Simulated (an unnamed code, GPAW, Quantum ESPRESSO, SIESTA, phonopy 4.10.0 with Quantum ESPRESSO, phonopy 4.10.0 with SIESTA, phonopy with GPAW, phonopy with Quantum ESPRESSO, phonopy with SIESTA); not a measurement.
# AgBiS3 (Pm-3m): frozen phonons in the unit cell

Wanted: relaxed cell and Γ modes of AgBiS3 (Pm-3m), from more than one program.

Method: DFT LDA, scalar-relativistic, plane waves, JTH PAW pseudopotentials (first level), in Quantum ESPRESSO 7.5.

Report form: the programs' logs are mostly left out.

The structure was built from a prototype and need not be the compound's stable phase.

**1. Set-up**

It takes space group Pm-3m (No. 221, cubic). Conventional cell: a = 5.096 Å, b = 5.096 Å, c = 5.096 Å, α = 90.00°, β = 90.00°, γ = 90.00°. Nearest to Ag lie 12 S at 3.60 Å. Nearest to Bi lie 6 S at 2.55 Å. Nearest to S lie 2 Bi at 2.55 Å. Farther neighbours and most contacts between anions are not listed.

Structure file:

```cif
data_structure
_symmetry_space_group_name_H-M 'P 1'
_symmetry_Int_Tables_number 1
_cell_length_a 5.0960
_cell_length_b 5.0960
_cell_length_c 5.0960
_cell_angle_alpha 90.000
_cell_angle_beta 90.000
_cell_angle_gamma 90.000
_cell_volume 132.34
loop_
_atom_site_label
_atom_site_type_symbol
_atom_site_fract_x
_atom_site_fract_y
_atom_site_fract_z
_atom_site_occupancy
Ag1 Ag 0.00000 0.00000 0.00000 1
Bi2 Bi 0.50000 0.50000 0.50000 1
S3 S 0.50000 0.50000 0.00000 1
S4 S 0.50000 0.00000 0.50000 1
S5 S 0.00000 0.50000 0.50000 1
```

**2. A first look**

A cheap run with smearing and empty bands tells whether the crystal has a gap, which sets the smearing width and the k meshes later on.

This step: DFT LDA, scalar-relativistic, plane waves, PAW; PAW set soft_1 (unnamed code).

Contents of input.yaml:

```yaml
crystal:
  lattice:
    - [5.096, 0.0, 0.0]
    - [0.0, 5.096, 0.0]
    - [0.0, 0.0, 5.096]
  atoms:
    - { symbol: Ag, position: [0.0, 0.0, 0.0] }
    - { symbol: Bi, position: [0.5, 0.5, 0.5] }
    - { symbol: S, position: [0.5, 0.5, 0.0] }
    - { symbol: S, position: [0.5, 0.0, 0.5] }
    - { symbol: S, position: [0.0, 0.5, 0.5] }
kpoints:
  mp_grid: { grid: [4, 4, 4] }
hamiltonian:
  xc: lda
  pseudopotentials: { kind: paw, paw: { folder: soft_1 }, xc_functional: pbe }
scf:
  occupations: { method: gaussian, width: 0.1 }
output:
  forces: true
  stress: true
  eigenvalues: true
```

Started as:

```bash
> dft run input.yaml --threads 4 --pin off --max-ram 9216MiB --backend cpu --events-out ev --progress --plain --runs-dir out
```

Elapsed: 0.8 s, on 4 threads of Arm Neoverse V2, shared host; peak memory 0.4 GiB.

Worked out from the results:

* pressure: -1.597 GPa
* volume per atom: 26.47 Å³
* gap on the k-mesh: 0 eV

No gap opens on this mesh, so smearing is kept; the start stands at -1.6 GPa.

**3. The level's own cell, Quantum ESPRESSO LDA**

A level has its own equilibrium cell, which is sought here; levels that aren't relaxed below take the first one's cell. Plane waves with JTH PAW potentials: the basis doesn't move with the atoms and converges with the cutoff.

This step: DFT LDA, scalar-relativistic, plane waves, JTH PAW pseudopotentials (Quantum ESPRESSO 7.5).

Contents of relax.py:

```python
import os
import numpy as np
from ase.io import read, write
from ase.calculators.espresso import Espresso, EspressoProfile
from ase.constraints import FixSymmetry
from ase.optimize import BFGS
from ase.filters import FrechetCellFilter

def calculator(label):
    return Espresso(profile=EspressoProfile(command='mpirun -n 4 pw.x -nk 4', pseudo_dir=os.path.abspath('pseudo')), directory=label,
                    pseudopotentials={'Ag': 'Ag.upf', 'Bi': 'Bi.upf', 'S': 'S.upf'}, kpts=(8, 8, 8),
                    input_data=dict(ecutwfc=54.0, ecutrho=270.0, occupations='smearing', smearing='fd', degauss=0.00735, conv_thr=1e-10,
                                    mixing_beta=0.7, electron_maxstep=200, tprnfor=True, tstress=True))

atoms = read('POSCAR')
atoms.set_constraint(FixSymmetry(atoms, symprec=1e-3))
atoms.calc = calculator('relax')
opt = BFGS(FrechetCellFilter(atoms), trajectory='relax.traj')
if not opt.run(fmax=0.002, steps=80):
    raise RuntimeError('relaxation not converged')
print('cell', atoms.cell.cellpar().round(4), 'volume per atom', round(atoms.get_volume() / len(atoms), 4))
```

Contents of POSCAR:

```
Ag Bi S 
 1.0000000000000000
     5.0960000000000001    0.0000000000000000    0.0000000000000000
     0.0000000000000000    5.0960000000000001    0.0000000000000000
     0.0000000000000000    0.0000000000000000    5.0960000000000001
 Ag  Bi  S  
   1   1   3
Direct
  0.0000000000000000  0.0000000000000000  0.0000000000000000
  0.5000000000000000  0.5000000000000000  0.5000000000000000
  0.5000000000000000  0.5000000000000000  0.0000000000000000
  0.5000000000000000  0.0000000000000000  0.5000000000000000
  0.0000000000000000  0.5000000000000000  0.5000000000000000
```

Started as:

```bash
> python relax.py
```

Hardware: 4 MPI ranks.

Step by step:

| step | energy less that of the first step (eV) | volume (Å³) |
| --- | --- | --- |
| 1 | 0.0000 | 132.34 |
| 2 | -0.0004 | 132.20 |
| 3 | -0.0029 | 130.32 |

| conventional cell, symmetrised | before | after | change |
| --- | --- | --- | --- |
| a (Å) | 5.096 | 5.070 | -0.5 % |
| b (Å) | 5.096 | 5.070 | -0.5 % |
| c (Å) | 5.096 | 5.070 | -0.5 % |
| volume (Å³/atom) | 26.47 | 26.06 | -1.5 % |

The relaxed structure:

```xyz
5
Lattice="5.0699 0.0000 0.0000 0.0000 5.0699 0.0000 0.0000 0.0000 5.0699" Properties=species:S:1:pos:R:3 pbc="T T T"
Ag    0.0000    0.0000    0.0000
Bi    2.5350    2.5350    2.5350
S     2.5350    2.5350    0.0000
S     2.5350    0.0000    2.5350
S     0.0000    2.5350    2.5350
```

Numbers from this step:

* volume per atom: 26.06 Å³

The cutoff is raised for this step, since the stress converges more slowly than the forces and a low one would shrink the cell.

**4. Forces on displaced atoms, Quantum ESPRESSO LDA (own cell)**

At the zone centre all cells move alike, so single atoms of the unit cell are moved, by 0.01 Å along the few directions that symmetry leaves unlike.

Contents of forces.py:

```python
import os
import numpy as np
from ase.io import read, write
from ase.calculators.espresso import Espresso, EspressoProfile
from glob import glob

def calculator(label):
    return Espresso(profile=EspressoProfile(command='mpirun -n 4 pw.x -nk 4', pseudo_dir=os.path.abspath('pseudo')), directory=label,
                    pseudopotentials={'Ag': 'Ag.upf', 'Bi': 'Bi.upf', 'S': 'S.upf'}, kpts=(8, 8, 8),
                    input_data=dict(ecutwfc=40.0, ecutrho=200.0, occupations='smearing', smearing='fd', degauss=0.00735, conv_thr=1e-10,
                                    mixing_beta=0.7, electron_maxstep=200, tprnfor=True, tstress=False))

forces = []
for name in sorted(glob('POSCAR-*')):
    atoms = read(name, format='vasp')
    atoms.calc = calculator(name.replace('POSCAR', 'disp'))
    forces.append(atoms.get_forces())
    print(name, 'energy', round(atoms.get_potential_energy(), 6), 'eV  largest force', round(float(abs(forces[-1]).max()), 5), 'eV/A', flush=True)
np.save('forces.npy', np.array(forces))
```

Contents of POSCAR:

```
Ag Bi S 
 1.0000000000000000
     5.0699357000000012    0.0000000000000000    0.0000000000000000
     0.0000000000000000    5.0699357000000012    0.0000000000000000
     0.0000000000000000    0.0000000000000000    5.0699357000000012
 Ag  Bi  S  
   1   1   3
Direct
  0.0000000000000000  0.0000000000000000  0.0000000000000000
  0.5000000000000000  0.5000000000000000  0.5000000000000000
  0.5000000000000000  0.5000000000000000  0.0000000000000000
  0.5000000000000000  0.0000000000000000  0.5000000000000000
  0.0000000000000000  0.5000000000000000  0.5000000000000000
```

Contents of displace.py:

```python
import phonopy
from phonopy.interface.calculator import read_crystal_structure, write_supercells_with_displacements

cell, info = read_crystal_structure('POSCAR', interface_mode='vasp')
ph = phonopy.Phonopy(cell, supercell_matrix=[1, 1, 1], primitive_matrix='P')
ph.generate_displacements(distance=0.01)
write_supercells_with_displacements('vasp', ph.supercell, ph.supercells_with_displacements)
ph.save('phonopy_disp.yaml')
print(len(ph.supercells_with_displacements), 'displaced supercells of', len(ph.supercell), 'atoms')
```

Started as:

```bash
> python displace.py
> python forces.py
```

Hardware: 4 MPI ranks.

The largest force components lie between 0.017 and 0.085 eV/Å. The forces are taken at 40 Ry, well under the cutoff of the relaxation, so they carry a larger basis error.

**5. From forces to phonons, Quantum ESPRESSO LDA (own cell)**

Forces over shifts give the constants, symmetry fills in the rest, and the drift of the forces is removed so that the acoustic modes vanish at Γ.

Contents of phonons.py:

```python
import numpy as np
import phonopy

ph = phonopy.load('phonopy_disp.yaml', produce_fc=False, is_nac=False)
f = np.load('forces.npy')
ph.forces = f - f.mean(axis=1, keepdims=True)
ph.produce_force_constants()
ph.symmetrize_force_constants()
ph.run_qpoints([[0, 0, 0]])
print('THz', np.round(ph.qpoints.frequencies[0], 3))
ph.set_irreps([0, 0, 0], degeneracy_tolerance=0.05)
ph.show_irreps()
```

Started as:

```bash
> python phonons.py
```

Worked out from the results:

| Quantity | Value |
| --- | --- |
| highest optical zone-centre mode (no LO-TO term) | 307.8 cm⁻¹ |
| lowest optical zone-centre mode | -133.2 cm⁻¹ |

No LO-TO term; unit eigenvectors of the mass-weighted matrix. The modes at Γ (shares of kinetic energy by element, %) (negative means imaginary):

| mode | frequency (cm⁻¹) | symmetry | Ag % | Bi % | S % |
| --- | --- | --- | --- | --- | --- |
| 1 | -133.2 | T1u | 17 | 4 | 79 |
| 2 | -133.2 | T1u | 17 | 4 | 79 |
| 3 | -133.2 | T1u | 17 | 4 | 79 |
| 4 | -126.1 | T2u | 0 | 0 | 100 |
| 5 | -126.1 | T2u | 0 | 0 | 100 |
| 6 | -126.1 | T2u | 0 | 0 | 100 |
| 7 | -47.8 | T1u | 57 | 36 | 8 |
| 8 | -47.8 | T1u | 57 | 36 | 8 |
| 9 | -47.8 | T1u | 56 | 36 | 8 |
| 10 | 0.0 | T1u | 26 | 51 | 23 |
| 11 | 0.0 | T1u | 26 | 51 | 23 |
| 12 | 0.0 | T1u | 26 | 51 | 23 |
| 13 | 307.8 | T1u | 0 | 10 | 90 |
| 14 | 307.8 | T1u | 0 | 10 | 90 |
| 15 | 307.8 | T1u | 0 | 10 | 90 |

Displacements in mode 3 (-133.2 cm⁻¹), the largest set to 1:
```
Ag1  0.01 -0.01 -0.36
Bi2  0.00  0.00 -0.12
S3  -0.03  0.04  0.03
S4  -0.03  0.00  1.00
S5   0.00  0.04  1.00
```

Displacements in mode 13 (307.8 cm⁻¹), the largest set to 1:
```
Ag1  0.00  0.00  0.00
Bi2  0.00 -0.01 -0.13
S3   0.00  0.00  1.00
S4   0.00  0.06 -0.07
S5   0.00  0.00 -0.07
```

The lowest optical mode at Γ is imaginary, 133i cm⁻¹.

**6. The level's own cell, SIESTA LDA SZP**

A level has its own equilibrium cell, which is sought here; levels that aren't relaxed below take the first one's cell. Strictly confined atomic orbitals (SZP) keep the basis small; forces then carry an error of the basis and a ripple from the real-space grid.

This step: DFT LDA, numerical atomic orbitals (SZP), PseudoDojo norm-conserving pseudopotentials converted to PSML (SIESTA 5.4.2).

Contents of relax.py:

```python
import os
import numpy as np
from ase.io import read, write
from ase.units import Rydberg
from ase.calculators.siesta import Siesta
from ase.calculators.siesta.parameters import Species
from ase.constraints import FixSymmetry
from ase.optimize import BFGS
from ase.filters import FrechetCellFilter

def calculator(label):
    return Siesta(label='siesta', directory=label, command='mpirun -n 4 siesta < PREFIX.fdf > PREFIX.out', xc='PW92', basis_set='SZP',
                  energy_shift=0.002 * Rydberg, mesh_cutoff=800 * Rydberg, spin='non-polarized', pseudo_path=os.path.abspath('pseudo'), symlink_pseudos=True,
                  species=[Species(symbol=e, basis_set='SZP', pseudopotential=e + '.psml') for e in ['Ag', 'Bi', 'S']],
                  fdf_arguments={'kgrid.MonkhorstPack': ['8 0 0 0.0', '0 8 0 0.0', '0 0 8 0.0'], 'SCF.DM.Tolerance': 1e-6, 'MaxSCFIterations': 200, 'SCF.MustConverge': True,
                                 'ElectronicTemperature': '0.1 eV', 'SCF.Mixer.Weight': 0.2, 'SCF.Mixer.History': 8, 'Diag.ParallelOverK': True,
                                 'Grid.CellSampling': ['0.5 0.5 0.0', '0.5 0.0 0.5', '0.0 0.5 0.5']})

atoms = read('POSCAR')
atoms.set_constraint(FixSymmetry(atoms, symprec=1e-3))
atoms.calc = calculator('relax')
opt = BFGS(FrechetCellFilter(atoms), trajectory='relax.traj')
if not opt.run(fmax=0.002, steps=80):
    raise RuntimeError('relaxation not converged')
print('cell', atoms.cell.cellpar().round(4), 'volume per atom', round(atoms.get_volume() / len(atoms), 4))
```

POSCAR is that of step 4.

Started as:

```bash
> python relax.py
```

The steps of the relaxation:

| step | energy less that of the first step (eV) | volume (Å³) |
| --- | --- | --- |
| 1 | 0.0000 | 130.32 |
| 2 | -0.0209 | 131.12 |
| 3 | -0.1480 | 140.90 |
| 4 | -0.1496 | 142.10 |
| 5 | -0.1496 | 142.23 |

| conventional cell, symmetrised | before | after | change |
| --- | --- | --- | --- |
| a (Å) | 5.070 | 5.220 | +3.0 % |
| b (Å) | 5.070 | 5.220 | +3.0 % |
| c (Å) | 5.070 | 5.220 | +3.0 % |
| volume (Å³/atom) | 26.06 | 28.45 | +9.1 % |

The relaxed structure:

```
Ag Bi S
1.0
     5.21996    0.00000    0.00000
     0.00000    5.21996    0.00000
     0.00000    0.00000    5.21996
Ag Bi S
1 1 3
Direct
  0.00000 0.00000 0.00000
  0.50000 0.50000 0.50000
  0.50000 0.50000 0.00000
  0.50000 0.00000 0.50000
  0.00000 0.50000 0.50000
```

Worked out from the results:

* volume per atom: 28.45 Å³

Its volume is 9.1 % above that of the first level, more than one functional should allow: the basis or the potentials of one of the two are at fault.

**7. Forces on displaced atoms, SIESTA LDA SZP (own cell)**

Contents of forces.py:

```python
import os
import numpy as np
from ase.io import read, write
from ase.units import Rydberg
from ase.calculators.siesta import Siesta
from ase.calculators.siesta.parameters import Species
from glob import glob

def calculator(label):
    return Siesta(label='siesta', directory=label, command='mpirun -n 4 siesta < PREFIX.fdf > PREFIX.out', xc='PW92', basis_set='SZP',
                  energy_shift=0.002 * Rydberg, mesh_cutoff=800 * Rydberg, spin='non-polarized', pseudo_path=os.path.abspath('pseudo'), symlink_pseudos=True,
                  species=[Species(symbol=e, basis_set='SZP', pseudopotential=e + '.psml') for e in ['Ag', 'Bi', 'S']],
                  fdf_arguments={'kgrid.MonkhorstPack': ['8 0 0 0.0', '0 8 0 0.0', '0 0 8 0.0'], 'SCF.DM.Tolerance': 1e-6, 'MaxSCFIterations': 200, 'SCF.MustConverge': True,
                                 'ElectronicTemperature': '0.1 eV', 'SCF.Mixer.Weight': 0.2, 'SCF.Mixer.History': 8, 'Diag.ParallelOverK': True,
                                 'Grid.CellSampling': ['0.5 0.5 0.0', '0.5 0.0 0.5', '0.0 0.5 0.5']})

forces = []
for name in sorted(glob('POSCAR-*')):
    atoms = read(name, format='vasp')
    atoms.calc = calculator(name.replace('POSCAR', 'disp'))
    forces.append(atoms.get_forces())
    print(name, 'energy', round(atoms.get_potential_energy(), 6), 'eV  largest force', round(float(abs(forces[-1]).max()), 5), 'eV/A', flush=True)
np.save('forces.npy', np.array(forces))
```

Contents of POSCAR:

```
Ag Bi S 
 1.0000000000000000
     5.2199599999999977    0.0000000000000000    0.0000000000000000
     0.0000000000000000    5.2199599999999977    0.0000000000000000
     0.0000000000000000    0.0000000000000000    5.2199599999999977
 Ag  Bi  S  
   1   1   3
Direct
  0.0000000000000000  0.0000000000000000  0.0000000000000000
  0.5000000000000000  0.5000000000000000  0.5000000000000000
  0.5000000000000000  0.5000000000000000  0.0000000000000000
  0.5000000000000000  0.0000000000000000  0.5000000000000000
  0.0000000000000000  0.5000000000000000  0.5000000000000000
```

displace.py is that of step 4.

Started as:

```bash
> python displace.py
> python forces.py
```

Worked out from the results:

* net force left over, by displaced cell: 4.00e-5, 3.20e-4, 1.20e-4 eV/Å

The largest force components lie between 0.016 and 0.084 eV/Å.

**8. From forces to phonons, SIESTA LDA SZP (own cell)**

phonons.py is that of step 5.

Started as:

```bash
> python phonons.py
```

Numbers from this step:

- highest optical zone-centre mode (no LO-TO term): 296 cm⁻¹
- lowest optical zone-centre mode: -148.2 cm⁻¹

No LO-TO term; unit eigenvectors of the mass-weighted matrix. Modes at Γ, with each element's share of the kinetic energy (negative means imaginary):

| mode | frequency (cm⁻¹) | symmetry | Ag % | Bi % | S % |
| --- | --- | --- | --- | --- | --- |
| 1 | -148.2 | T1u | 10 | 7 | 83 |
| 2 | -148.2 | T1u | 10 | 7 | 83 |
| 3 | -148.2 | T1u | 10 | 7 | 83 |
| 4 | -142.1 | T2u | 0 | 0 | 100 |
| 5 | -142.1 | T2u | 0 | 0 | 100 |
| 6 | -142.1 | T2u | 0 | 0 | 100 |
| 7 | -54.6 | T1u | 64 | 32 | 4 |
| 8 | -54.6 | T1u | 64 | 32 | 4 |
| 9 | -54.6 | T1u | 64 | 32 | 4 |
| 10 | 0.0 | T1u | 26 | 51 | 23 |
| 11 | 0.0 | T1u | 26 | 51 | 23 |
| 12 | 0.0 | T1u | 26 | 51 | 23 |
| 13 | 296.0 | T1u | 0 | 11 | 89 |
| 14 | 296.0 | T1u | 0 | 11 | 89 |
| 15 | 296.0 | T1u | 0 | 11 | 89 |

Displacements in mode 1 (-148.2 cm⁻¹), the largest set to 1:
```
Ag1 -0.27  0.00  0.00
Bi2 -0.16  0.00  0.00
S3   1.00  0.00  0.00
S4   1.00  0.00  0.00
S5  -0.06  0.00  0.00
```

Displacements in mode 8 (-54.6 cm⁻¹), the largest set to 1:
```
Ag1  1.00  0.00  0.00
Bi2 -0.50  0.00  0.00
S3   0.17  0.00  0.00
S4   0.17  0.00  0.00
S5  -0.42  0.00  0.00
```

The highest optical mode goes from 308 cm⁻¹ in the first level to 296 cm⁻¹, in a cell 9.1 % larger, which alone would push it that way.

**9. The two compared: Quantum ESPRESSO LDA JTH PAW 40 (own cell) and SIESTA LDA SZP (own cell)**

Both runs label their modes, so like is set beside like.

Numbers from this step:

```yaml
root_mean_square_difference: 12.91 cm⁻¹
largest_difference: 16.04 cm⁻¹
```

Optical modes, paired by symmetry label. Frequencies side by side, by row:

| q (reciprocal lattice) | mode | Quantum ESPRESSO LDA JTH PAW 40 (own cell) (cm⁻¹) | SIESTA LDA SZP (own cell) (cm⁻¹) |
| --- | --- | --- | --- |
| 0 0 0 | 1 | -133.2 | -148.2 |
| 0 0 0 | 2 | -133.2 | -148.2 |
| 0 0 0 | 3 | -133.2 | -148.2 |
| 0 0 0 | 4 | -126.1 | -142.1 |
| 0 0 0 | 5 | -126.1 | -142.1 |
| 0 0 0 | 6 | -126.1 | -142.1 |
| 0 0 0 | 7 | -47.81 | -54.58 |
| 0 0 0 | 8 | -47.81 | -54.58 |
| 0 0 0 | 9 | -47.81 | -54.58 |
| 0 0 0 | 13 | 307.8 | 296 |
| 0 0 0 | 14 | 307.8 | 296 |
| 0 0 0 | 15 | 307.8 | 296 |

The largest difference on the solved modes is 16.0 cm⁻¹, 5.2 % of the first level's highest frequency, on a mode that goes from 126i to 142i cm⁻¹.

(Continued in part 2 of 2.)

[Host names and launcher messages were left out of these logs when they were recorded.]

[Logs are printed without paths, hosts, clocks, repeated set-up lines and the standing remarks that a program may print on its own settings, such as how far it seeks lower states.]

[Hosts, paths, dates, database ids (printed as entryN), source tags and the programs' standing remarks are cut or masked in the printed files.]
